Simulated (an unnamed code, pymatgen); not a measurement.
## From a powder pattern to the unit cell

The list is the powder pattern of one crystalline phase, taken with neutrons of λ = 1 Å. It contains Lu, Ga, Ni and C. Its calculated density is 9.24 g/cm³.

The pattern is calculated, not measured: kinematic powder neutron diffraction, constant wavelength, bound coherent scattering lengths of natural elements, Lorentz factor 1/(sin² θ cos θ), nuclear scattering alone (pymatgen; no thermal factor). Listed are lines of intensity 1 or more between 1° and 50°.

| 2θ (°) | I |
| --- | --- |
| 6.135 | 14.8 |
| 12.288 | 10.7 |
| 17.625 | 17.4 |
| 18.476 | 17.7 |
| 20.630 | 16.0 |
| 23.426 | 16.7 |
| 24.239 | 74.6 |
| 24.720 | 2.6 |
| 26.535 | 44.2 |
| 29.871 | 9.3 |
| 30.000 | 11.5 |
| 31.039 | 26.3 |
| 33.369 | 71.7 |
| 33.961 | 2.1 |
| 34.317 | 100.0 |
| 35.353 | 3.0 |
| 35.685 | 5.5 |
| 37.456 | 8.1 |
| 37.982 | 8.1 |
| 38.409 | 17.6 |
| 39.250 | 2.2 |
| 39.555 | 9.4 |
| 41.969 | 3.9 |
| 44.652 | 1.4 |
| 45.389 | 8.7 |
| 46.215 | 51.2 |
| 47.301 | 3.6 |
| 47.911 | 37.6 |
| 48.352 | 1.1 |
| 49.402 | 3.3 |
| 49.656 | 3.1 |

Find the lattice, the cell and the symmetry.

A cell with tetragonal axes accounts for every line: 1/d² = (h² + k²)/a² + l²/c². Least squares over the listed lines gives 1/a² = 0.082429 and 1/c² = 0.011455 Å⁻².

```
2θ (°)  1/d² obs  hkl  1/d² calc
 6.135   0.01145  001    0.01145
12.288   0.04582  002    0.04582
17.625   0.09388  101    0.09388
18.476   0.10309  003    0.10309
20.630   0.12825  102    0.12825
23.426   0.16485  110    0.16486
24.239   0.17632  111    0.17631
24.720   0.18328  004    0.18327
26.535   0.21068  112    0.21068
29.871   0.26570  104    0.26570
30.000   0.26795  113    0.26795
31.039   0.28637  005    0.28636
33.369   0.32971  200    0.32972
33.961   0.34116  201    0.34117
```

(The table shows the first 14 lines; the rest index alike.) Cell: a = 3.4831 Å, c = 9.3435 Å; volume 113.4 Å³.

In the true structure no condition holds for general hkl: the lattice is primitive. Further conditions: hk0: h+k=2n (conditions on zones mark glide planes, those on rows screw axes). Absences alone leave P4/n and P4/nmm; intensities must choose among them.

The cell's mass is ρV/1.6605 = 631 u, which 2 × LuGaNiC (315.39 u each) matches.

Structure used (LuGaNiC, P4/nmm (no. 129, origin choice 1)):

| site | atom | x | y | z |
| --- | --- | --- | --- | --- |
| 2c | Lu | 1/2 | 0 | 0.1249 |
| 2c | Ga | 0 | 1/2 | 0.3282 |
| 2b | Ni | 1/2 | 1/2 | 1/2 |
| 2c | C | 1/2 | 0 | 0.8781 |

The structure is made up (other elements in a known structure type) and was relaxed with DFT (PBEsol) in that symmetry; it need not be stable.

What the underlying runs cost (LuGaNiC), all on 4 threads of Arm Neoverse V2, shared host:

| program | run | level | atoms | k-mesh | cutoff | wall time |
| --- | --- | --- | --- | --- | --- | --- |
| pymatgen | neutron powder pattern | – | – | – | – | 1.1 s |
| unnamed code | cell relaxation | PBEsol, spin-polarised | 8 | 7×7×4 | 420 eV | 2.6 min |

[Logs are printed without paths, hosts, clocks, repeated set-up lines and the standing remarks that a program may print on its own settings, such as how far it seeks lower states.]

[A formula made up here can match a known compound.]
